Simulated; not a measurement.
**2H-MoOS monolayer in a perpendicular field**

What dipole does a perpendicular field induce in the 2H-MoOS monolayer, and does the gap follow? A positive field points along +c.

Main program and level: unnamed code; plane-wave DFT, PBE-D3(BJ), built-in PAW.

## (1) Set-up

The cell holds 3 atoms: 1 S, 1 Mo and 1 O. Its edges and angles: a = 3.004 Å, b = 3.004 Å, c = 36.762 Å, α = 90.0°, β = 90.0°, γ = 120.0°. Vacuum lies along c.

Structure file:

```cif
data_structure
_symmetry_space_group_name_H-M 'P 1'
_symmetry_Int_Tables_number 1
_cell_length_a 3.0039
_cell_length_b 3.0039
_cell_length_c 36.7618
_cell_angle_alpha 90.000
_cell_angle_beta 90.000
_cell_angle_gamma 120.000
_cell_volume 287.27
loop_
_atom_site_label
_atom_site_type_symbol
_atom_site_fract_x
_atom_site_fract_y
_atom_site_fract_z
_atom_site_occupancy
S1 S 0.33333 0.66667 0.46108 1
Mo2 Mo 0.00000 0.00000 0.50838 1
O3 O 0.33333 0.66667 0.53892 1
```

## (2) Relaxation

The starting cell is a guess, so the in-plane lattice and the atoms are relaxed first, with the slab cut off from its images along the normal.

input.yaml reads:

```yaml
crystal:
  lattice:
    - [3.003852, 0.0, 0.0]
    - [-1.501926, 2.6014121412, 0.0]
    - [0.0, 0.0, 36.7618158932]
  atoms:
    - { symbol: S, position: [0.3333333333, 0.6666666667, 0.4610762441] }
    - { symbol: Mo, position: [0.0, 0.0, 0.5083815921] }
    - { symbol: O, position: [0.3333333333, 0.6666666667, 0.5389237559] }
  periodic: [true, true, false]
kpoints:
  mp_grid: { grid: [12, 12, 1] }
hamiltonian:
  xc: pbe
  dispersion: d3bj
scf:
  occupations: { method: fermi_dirac, width: 0.05 }
  convergence: { dr2_threshold: 1.0e-09 }
relax:
  f_tol: 0.004
  max_steps: 90
  cell: {}
output:
  write_potential: true
  write_density: true
  volumetric_format: npy
```

Launch:

```console
$ dft run input.yaml --threads 2 --pin off --max-ram 3072MiB --backend cpu --events-out ev --progress --plain --runs-dir out
```

Numbers of over 12 decimals in the logs are rounded to 6 here.

What it wrote:

```text
Warning: relax.cell: scf.convergence.dr2_threshold = 1e-9 eV is looser than the 1.81349631353e-10 eV advised for a relaxation that steers and ends on the stress (1e-10 eV for each atom of the cell: 3, times the square of relax.cell.stress_2d_tol = 0.05 N/m over 12.9 Å (the atoms' height at the walk's start and 5 Å past either face), 3.887e-2 GPa, over a crystal's default 0.05). What an SCF threshold leaves in a stress goes as its square root, and in the free energy as the threshold itself, and one threshold admits the most on a small cell: [figures from the program's tests cut] Set scf.convergence.dr2_threshold to 1.81349631353e-10 eV or tighter. [rest of the remark cut]
Engine: dft, aarch64-unknown-linux-gnu
Pseudopotentials: kind: paw
Pseudopotential: S, paw, valence charge 6, recommended cutoff 420 eV (normal), S.paw
Pseudopotential: Mo, paw, valence charge 14, recommended cutoff 420 eV (normal), Mo.paw
Pseudopotential: O, paw, valence charge 6, recommended cutoff 420 eV (normal), O.paw
Functional definition: PBE
  parameter kappa = 0.804
  parameter beta = 0.066725
  exchange = pbe_x(kappa = kappa, mu = beta*pi^2/3)
  correlation = pbe_c(beta = beta)
Crystal: 3 atoms, lattice volume = 287.266 Å³
Basis set: ecut = 420 eV, 5439 PW (Γ), exchange–correlation on 48×48×500 points (8 copies of the dense FFT grid, shifted against one another)
Bands: 17, of which v1, the nominal top of the filled ones, is band 13 counted from 1 (12 counted from 0)
Symmetry: 6 space group operations
Space group: P3m1 (ITA 156), of the structure as read, at distance tolerance 6.6e-5 Å
k-points: 19 of 144 (time reversal used)
Non-local potential: S, projectors of the file, l = 0: 2, l = 1: 2, l = 2: 2
Non-local potential: Mo, projectors of the file, l = 0: 3, l = 1: 2, l = 2: 2, l = 3: 1
Non-local potential: O, projectors of the file, l = 0: 2, l = 1: 2, l = 2: 1
PAW form: soft (Blöchl's): semilocal exchange-correlation on the pseudo side does not see the compensation charge
PAW one-centre angular grid: S, 110 points (default); XC on 64 Gauss nodes
PAW one-centre angular grid: Mo, 590 points (default); XC on 64 Gauss nodes
PAW one-centre angular grid: O, 110 points (default); XC on 64 Gauss nodes
Initial density: superposition of atomic densities (neutral atoms: chi_scale 0, normalization atom), corrected by the library's trained network
Initial wavefunctions: pseudopotential atomic-orbital guess
Functional: x = pbe(κ = 0.804, μ = 0.219515), c = pbe(β = 0.066725)
SCF iter   1: F=—  HF=-6427.547176 eV  |F-HF|=—  |Δ(HF+E_count)|=         —  Δρ=3.84e-3  dr2=3.45e-2  ethr=1.77e-3  ⟨swp⟩=16.4  Hψ=3436  notcnv=0
preconditioner: auto → Resta (q_TF=auto, 1.828 Å⁻¹)  ε∞=2.1  [insulator: Δε(μ)=1.005 eV  Ē_g=9.052 eV  σ=0.050 eV  W_gap=1.00  n_scr=20 (ndim 8)  ℏωp=9.3 eV  f_vac=0.825  D(μ)=0.00/eV (n_scr^D=0)  ε∞_Penn≈2.1  vacuum switching on, ρ_ref=5.9e-3 e/Å³]
SCF iter   2: F=—  HF=-6427.546214 eV  |F-HF|=—  |Δ(HF+E_count)|=   9.63e-4  Δρ=2.19e-3  dr2=1.34e-2  ethr=1.33e-4  ⟨swp⟩=3.9  Hψ=941  notcnv=0
SCF iter   3: F=—  HF=-6427.550579 eV  |F-HF|=—  |Δ(HF+E_count)|=   4.37e-3  Δρ=1.88e-3  dr2=4.50e-2  ethr=5.15e-5  ⟨swp⟩=3.5  Hψ=783  notcnv=0  recentre
SCF iter   4: F=—  HF=-6427.547278 eV  |F-HF|=—  |Δ(HF+E_count)|=   3.30e-3  Δρ=7.77e-4  dr2=3.85e-3  ethr=5.15e-5  ⟨swp⟩=2.7  Hψ=536  notcnv=0
SCF iter   5: F=—  HF=-6427.547181 eV  |F-HF|=—  |Δ(HF+E_count)|=   9.70e-5  Δρ=3.56e-4  dr2=3.42e-4  ethr=1.48e-5  ⟨swp⟩=2.6  Hψ=547  notcnv=0
SCF iter   6: F=—  HF=-6427.547237 eV  |F-HF|=—  |Δ(HF+E_count)|=   5.54e-5  Δρ=9.17e-5  dr2=1.92e-5  ethr=1.31e-6  ⟨swp⟩=3.4  Hψ=724  notcnv=0
SCF iter   7: F=—  HF=-6427.547252 eV  |F-HF|=—  |Δ(HF+E_count)|=   1.52e-5  Δρ=4.14e-5  dr2=4.80e-6  ethr=7.37e-8  ⟨swp⟩=3.7  Hψ=797  notcnv=0
SCF iter   8: F=—  HF=-6427.547251 eV  |F-HF|=—  |Δ(HF+E_count)|=   1.30e-6  Δρ=1.21e-5  dr2=3.20e-7  ethr=1.85e-8  ⟨swp⟩=2.4  Hψ=530  notcnv=0
SCF iter   9: F=—  HF=-6427.547218 eV  |F-HF|=—  |Δ(HF+E_count)|=   3.25e-5  Δρ=2.97e-6  dr2=2.46e-8  ethr=1.23e-9  ⟨swp⟩=3.1  Hψ=718  notcnv=0
SCF iter  10: F=-6427.547218 eV  HF=-6427.547218 eV  |F-HF|=1.64e-11  |Δ(HF+E_count)|=   2.99e-9  Δρ=4.12e-7  dr2=3.95e-10  ethr=3.85e-12  ⟨swp⟩=12.0  Hψ=3274  notcnv=0
SCF 1 converged in 10 iterations: F = -6427.547218 eV  dr2 = 3.95e-10
  greatest PAW one-centre occupation: 0.998 electrons in one spin orbital (limit 2), on the Mo atom at site 1 (counted from 0), in its partial waves of l = 0
relax step   1: F+E_penalty+E_count = -6427.54721806 eV  Δ(F+E_penalty+E_count) = +0.000e0 eV  max|allowed force component| = 2.085e0 eV/Å  Δτ_max = 0.0000 Å  P = -3.086 N/m  Ω = 287.266 Å³  fix = [c, alpha, beta]  reactions: c -0.000 N/m  (10 SCF iters, accepted)
Crystal: 3 atoms, lattice volume = 283.971 Å³
Basis set: ecut = 420 eV, 5391 PW (Γ), exchange–correlation on 48×48×500 points (8 copies of the dense FFT grid, shifted against one another)
Initial density: handed on by an earlier stage of this run
Initial wavefunctions: those handed on with the density
iter 1 solved again at ethr=8.93e-5 eV; its pass at ethr=3.10e-3 eV (dr2=2.32e-2 eV) is discarded
SCF iter   1: F=—  HF=-6427.660926 eV  |F-HF|=—  |Δ(HF+E_count)|=         —  Δρ=3.63e-3  dr2=2.79e-2  ethr=8.93e-5  ⟨swp⟩=3.5  Hψ=3501  notcnv=0
eigensolver tolerance schedule calibrated: the retry pair's looser diagonalisation under-reported the residual by θ = 0.17 (0.11/decade); ethr = c·dr2/N_el runs at the constant in force after the calibration composes with the one it found (an armed cap, an earlier calibration), c = 8.5e-2
preconditioner: auto → Resta (q_TF=auto, 1.832 Å⁻¹)  ε∞=2.0  [insulator: Δε(μ)=1.090 eV  Ē_g=9.394 eV  σ=0.050 eV  W_gap=1.00  n_scr=20 (ndim 8)  ℏωp=9.3 eV  f_vac=0.829  D(μ)=0.00/eV (n_scr^D=0)  ε∞_Penn≈2.0  vacuum switching on, ρ_ref=6.4e-3 e/Å³]
SCF iter   2: F=—  HF=-6427.659010 eV  |F-HF|=—  |Δ(HF+E_count)|=   1.92e-3  Δρ=2.12e-3  dr2=2.64e-2  ethr=8.93e-5  ⟨swp⟩=3.3  Hψ=601  notcnv=0
SCF iter   3: F=—  HF=-6427.659762 eV  |F-HF|=—  |Δ(HF+E_count)|=   7.52e-4  Δρ=1.70e-3  dr2=3.51e-2  ethr=8.67e-5  ⟨swp⟩=3.2  Hψ=635  notcnv=0
SCF iter   4: F=—  HF=-6427.656577 eV  |F-HF|=—  |Δ(HF+E_count)|=   3.18e-3  Δρ=4.55e-4  dr2=5.33e-4  ethr=8.67e-5  ⟨swp⟩=2.4  Hψ=580  notcnv=0
SCF iter   5: F=—  HF=-6427.656677 eV  |F-HF|=—  |Δ(HF+E_count)|=   9.98e-5  Δρ=2.36e-4  dr2=1.09e-4  ethr=1.75e-6  ⟨swp⟩=3.6  Hψ=748  notcnv=0
SCF iter   6: F=—  HF=-6427.656673 eV  |F-HF|=—  |Δ(HF+E_count)|=   4.53e-6  Δρ=5.81e-5  dr2=1.46e-5  ethr=3.58e-7  ⟨swp⟩=3.2  Hψ=672  notcnv=0
[...]
preconditioner: auto → Resta (q_TF=auto, 1.834 Å⁻¹)  ε∞=2.0  [insulator: Δε(μ)=1.268 eV  Ē_g=9.327 eV  σ=0.050 eV  W_gap=1.00  n_scr=20 (ndim 8)  ℏωp=9.4 eV  f_vac=0.826  D(μ)=0.00/eV (n_scr^D=0)  ε∞_Penn≈2.0  vacuum switching on, ρ_ref=6.3e-3 e/Å³]
SCF iter   2: F=—  HF=-6427.670583 eV  |F-HF|=—  |Δ(HF+E_count)|=   6.01e-4  Δρ=7.49e-4  dr2=1.01e-3  ethr=1.28e-5  ⟨swp⟩=2.8  Hψ=498  notcnv=0
SCF iter   3: F=—  HF=-6427.670625 eV  |F-HF|=—  |Δ(HF+E_count)|=   4.24e-5  Δρ=6.18e-4  dr2=1.42e-3  ethr=3.87e-6  ⟨swp⟩=2.9  Hψ=611  notcnv=0
SCF iter   4: F=—  HF=-6427.670441 eV  |F-HF|=—  |Δ(HF+E_count)|=   1.85e-4  Δρ=1.22e-4  dr2=1.19e-4  ethr=3.87e-6  ⟨swp⟩=3.3  Hψ=554  notcnv=0
SCF iter   5: F=—  HF=-6427.670435 eV  |F-HF|=—  |Δ(HF+E_count)|=   5.81e-6  Δρ=8.14e-5  dr2=4.53e-5  ethr=4.59e-7  ⟨swp⟩=3.2  Hψ=553  notcnv=0
SCF iter   6: F=—  HF=-6427.670433 eV  |F-HF|=—  |Δ(HF+E_count)|=   1.72e-6  Δρ=4.08e-5  dr2=1.13e-5  ethr=1.74e-7  ⟨swp⟩=1.4  Hψ=369  notcnv=0
SCF iter   7: F=—  HF=-6427.670432 eV  |F-HF|=—  |Δ(HF+E_count)|=   1.43e-6  Δρ=8.16e-6  dr2=1.45e-7  ethr=4.36e-8  ⟨swp⟩=3.0  Hψ=563  notcnv=0
SCF iter   8: F=—  HF=-6427.670400 eV  |F-HF|=—  |Δ(HF+E_count)|=   3.19e-5  Δρ=2.40e-6  dr2=3.51e-8  ethr=5.57e-10  ⟨swp⟩=3.9  Hψ=794  notcnv=0
SCF iter   9: F=—  HF=-6427.670400 eV  |F-HF|=—  |Δ(HF+E_count)|=   1.90e-9  Δρ=1.12e-6  dr2=9.47e-9  ethr=1.35e-10  ⟨swp⟩=2.9  Hψ=558  notcnv=0
SCF iter  10: F=-6427.670400 eV  HF=-6427.670400 eV  |F-HF|=1.24e-10  |Δ(HF+E_count)|=   1.36e-9  Δρ=2.63e-7  dr2=2.40e-10  ethr=3.85e-12  ⟨swp⟩=12.1  Hψ=3387  notcnv=0
SCF 3 converged in 10 iterations: F = -6427.670400 eV  dr2 = 2.40e-10
relax step   3: F+E_penalty+E_count = -6427.67039974 eV  Δ(F+E_penalty+E_count) = -1.373e-2 eV  max|allowed force component| = 1.452e-1 eV/Å  Δτ_max = 0.0343 Å  P = +0.085 N/m  Ω = 282.179 Å³  energy of the carried Pulay correction = +1.393e-3 eV  fix = [c, alpha, beta]  reactions: c +0.000 N/m  (10 SCF iters, accepted)
[...]
relax step   4: F+E_penalty+E_count = -6427.67114953 eV  Δ(F+E_penalty+E_count) = -7.498e-4 eV  max|allowed force component| = 5.073e-2 eV/Å  Δτ_max = 0.0074 Å  P = +0.084 N/m  Ω = 282.829 Å³  energy of the carried Pulay correction = +1.214e-3 eV  fix = [c, alpha, beta]  reactions: c +0.000 N/m  (9 SCF iters, accepted)
[...]
relax step   5: F+E_penalty+E_count = -6427.67113744 eV  Δ(F+E_penalty+E_count) = +1.209e-5 eV  max|allowed force component| = 5.000e-3 eV/Å  Δτ_max = 0.0009 Å  P = -0.032 N/m  Ω = 283.043 Å³  energy of the carried Pulay correction = +1.155e-3 eV  fix = [c, alpha, beta]  reactions: c -0.000 N/m  (7 SCF iters, accepted)
[...]
relax step   6: F+E_penalty+E_count = -6427.67116005 eV  Δ(F+E_penalty+E_count) = -2.262e-5 eV  max|allowed force component| = 1.888e-3 eV/Å  Δτ_max = 0.0001 Å  P = +0.007 N/m  Ω = 282.967 Å³  energy of the carried Pulay correction = +1.176e-3 eV  fix = [c, alpha, beta]  reactions: c +0.000 N/m  (6 SCF iters, accepted)
Basis set: ecut = 420 eV, 5391 PW (Γ), exchange–correlation on 40×40×500 points (8 copies of the dense FFT grid, shifted against one another)
Initial wavefunctions: pseudopotential atomic-orbital guess (no wavefunctions were taken with the density)
iter 1 solved again at ethr=2.17e-7 eV; its pass at ethr=3.10e-3 eV (dr2=5.64e-5 eV) is discarded
SCF iter   1: F=—  HF=-6427.670156 eV  |F-HF|=—  |Δ(HF+E_count)|=         —  Δρ=3.36e-5  dr2=5.24e-7  ethr=2.17e-7  ⟨swp⟩=6.8  Hψ=5245  notcnv=0
SCF iter   2: F=—  HF=-6427.670122 eV  |F-HF|=—  |Δ(HF+E_count)|=   3.34e-5  Δρ=1.80e-5  dr2=6.66e-7  ethr=2.02e-9  ⟨swp⟩=3.5  Hψ=768  notcnv=0
SCF iter   3: F=—  HF=-6427.670122 eV  |F-HF|=—  |Δ(HF+E_count)|=   1.05e-7  Δρ=1.31e-5  dr2=6.41e-7  ethr=2.02e-9  ⟨swp⟩=2.8  Hψ=540  notcnv=0
SCF iter   4: F=—  HF=-6427.670122 eV  |F-HF|=—  |Δ(HF+E_count)|=   1.08e-8  Δρ=4.05e-6  dr2=1.13e-7  ethr=2.02e-9  ⟨swp⟩=2.8  Hψ=495  notcnv=0
SCF iter   5: F=—  HF=-6427.670122 eV  |F-HF|=—  |Δ(HF+E_count)|=   1.63e-9  Δρ=1.64e-6  dr2=3.17e-9  ethr=4.36e-10  ⟨swp⟩=2.8  Hψ=532  notcnv=0
SCF iter   6: F=-6427.670122 eV  HF=-6427.670122 eV  |F-HF|=1.23e-10  |Δ(HF+E_count)|=   1.14e-9  Δρ=4.88e-7  dr2=2.13e-10  ethr=3.85e-12  ⟨swp⟩=16.8  Hψ=3311  notcnv=0
SCF 7 converged in 6 iterations: F = -6427.670122 eV  dr2 = 2.13e-10
relax step   7: F+E_penalty+E_count = -6427.67012239 eV  Δ(F+E_penalty+E_count) = +1.038e-3 eV  max|allowed force component| = 1.903e-3 eV/Å  Δτ_max = 0.0000 Å  P = -0.020 N/m  Ω = 282.967 Å³  fix = [c, alpha, beta]  reactions: c -0.000 N/m  stress off target by 2.00e-2 N/m on what of the cell is left free  SCF on the basis re-selected at this cell (its energy is not comparable with the rows above)  (6 SCF iters)
basis re-selected at this cell: Δ(F+E_penalty+E_count) = +1.038e-3 eV, ΔP = -0.027 N/m vs the last step (what re-selecting the basis moved, of the pressure what is left beyond the Pulay correction that the steps carried, after the strain that the cell walked since its last selection, with what the two solves' SCF thresholds leave and, on support functions, any second-order correction that the steps lacked; it is no measure of the basis error at this ecutwfc). The dense FFT grid was sized anew with the basis: this SCF ran on 20×20×250 points, the steps before it on 24×24×250, so part of this shift can come from that change (see relax.cell in the input reference). [rest of the remark cut]
SCF converged after 6 iterations
Free energy (F): -6427.670122 eV
Harris-Foulkes:  -6427.670122 eV  (|F-HF|=1.23e-10)
Internal energy: -6427.670122 eV  (E = F + TS)
E sigma→0 (E₀):  -6427.670122 eV
Entropy (-TS):   -0.000000 eV (-0.000 meV/atom)
Fermi energy:    -5.245436 eV
--- Per-component energies (eV) ---
  E_band       = -610.638480
  E_kinetic    = 723.059301
  E_local      = -64698.950971  (includes V_loc(G=0)·N_el)
  E_nonlocal   = 217.841841
  E_hartree    = 31870.828632
  E_xc         = -354.793994
  E_vxc        = -411.171425  (∫ρ·V_xc dr)
  E_paw        = -3958.507703  (= ΣΔE_a)
  E_vpaw       = -183.076653  (= ΣTr[D̂ρ^β])
  E_aug_tail   = 0.002468  (compensation charges beyond the density's cutoff)
  E_ewald      = 29773.570824
  E_disp       = -0.720521  (pairwise vdW)
  E_smearing   = -0.000000  (= −TS)
  E_closure    = 0.000000  (closes the sum)
  Σ components = -6427.670122   (vs F -6427.670122, Δ=0.00e0)
--- Forces (eV/Å), atoms counted from 1 ---
  atom   1  S     -0.00000000    -0.00000000    -0.00190291
  atom   2  Mo    -0.00000000    -0.00000000     0.00175884
  atom   3  O     -0.00000000    -0.00000000     0.00014331
  max |Σ_I F_I| component: 7.57e-7 eV/Å
--- 2D stress c σ (N/m, compression-positive) ---
       -0.020012      -0.000000      -0.000000
       -0.000000      -0.020012       0.000000
       -0.000000       0.000000      -0.000000
  P = ½ c Tr σ = -0.0200 N/m
--- Band table (eV; the first three rows and the last of 19) ---
  k-point 0: bands = [... 9 lower, -9.0979, -7.9702, -7.9702, -5.8342, -3.7215, -3.7215, -3.1006, -3.1006]
  k-point 1: bands = [... 9 lower, -9.1267, -8.1225, -8.0755, -5.9558, -3.7772, -3.6786, -3.3393, -3.0402]
  k-point 2: bands = [... 9 lower, -9.4566, -8.3480, -8.2643, -6.3709, -3.9826, -3.7237, -3.4464, -2.7396]
  k-point 18: bands = [... 9 lower, -10.5662, -9.6189, -8.8626, -6.8311, -4.6378, -3.0119, -2.4394, -1.7221]
  the weakly bound empty levels are not read free of the cell's end (no_gap_told)
--- Relaxed structure (6 steps of the walk, 6 accepted, 1 SCFs on fresh bases) ---
  F+E_penalty+E_count = -6427.67012239 eV   max|allowed force component| = 1.903e-3 eV/Å   (the final SCF, on the basis selected at the relaxed cell)
  cell:  # Å, volume = 282.9674 Å³
    - [2.981291, 0, 0]
    - [-1.490646, 2.581874, 0]
    - [0, 0, 36.7618158932]
  atoms:
    - { symbol: S, position: [0.333333, 0.666667, 0.462766] }
    - { symbol: Mo, position: [-1.9679712673658388e-18, -3.700743415524895e-17, 0.507127] }
    - { symbol: O, position: [0.333333, 0.666667, 0.538488] }
```

Wall time 41 s (2 threads of Arm Neoverse V1, shared host); peak memory 0.5 GiB.

Step by step:

| step | energy less that of the first step (eV) | largest force component (eV/Å) | volume (Å³) |
| --- | --- | --- | --- |
| 1 | 0.0000 | 2.0851 | 287.27 |
| 2 | -0.1095 | 0.7630 | 283.97 |
| 3 | -0.1232 | 0.1452 | 282.18 |
| 4 | -0.1239 | 0.0507 | 282.83 |
| 5 | -0.1239 | 0.0050 | 283.04 |
| 6 | -0.1239 | 0.0019 | 282.97 |
| 7* | -0.1229 | 0.0019 | 282.97 |

Relaxation steps marked * repeat the geometry before them on a plane-wave basis chosen anew for their cell, so energy and pressure can jump there.

Forces are held to the 6 operations that the run works with; a distortion that breaks them can't arise in this run.

| cell as run | before | after | change |
| --- | --- | --- | --- |
| a (Å) | 3.004 | 2.981 | -0.8 % |
| b (Å) | 3.004 | 2.981 | -0.8 % |

The atoms that moved most (Å, along periodic axes as changes of fractional coordinates times the final cell, across vacuum about the mean position):

| atom | dx | dy | dz | length |
| --- | --- | --- | --- | --- |
| S1 | 0.000 | 0.000 | 0.062 | 0.062 |
| Mo2 | 0.000 | 0.000 | -0.046 | 0.046 |
| O3 | 0.000 | 0.000 | -0.016 | 0.016 |

The relaxed structure:

```xyz
3
Lattice="2.9813 0.0000 0.0000 -1.4906 2.5819 0.0000 0.0000 0.0000 36.7618" Properties=species:S:1:pos:R:3
S     0.0000    1.7212   17.0121
Mo    0.0000    0.0000   18.6429
O     0.0000    1.7212   19.7958
```

The lattice constant a goes from 3.004 to 2.981 Å.

[end of part 1 of 2]

[Logs are printed without paths, hosts, clocks, repeated set-up lines and the standing remarks that a program may print on its own settings, such as how far it seeks lower states.]

[Hosts, paths, dates, database ids (printed as entryN), source tags and the programs' standing remarks are cut or masked in the printed files.]

[Maps of the electrostatic potential energy from the program leave out the sawtooth potential of an applied field or a dipole correction, so their vacuum need not be flat; planar profiles and work functions include it.]
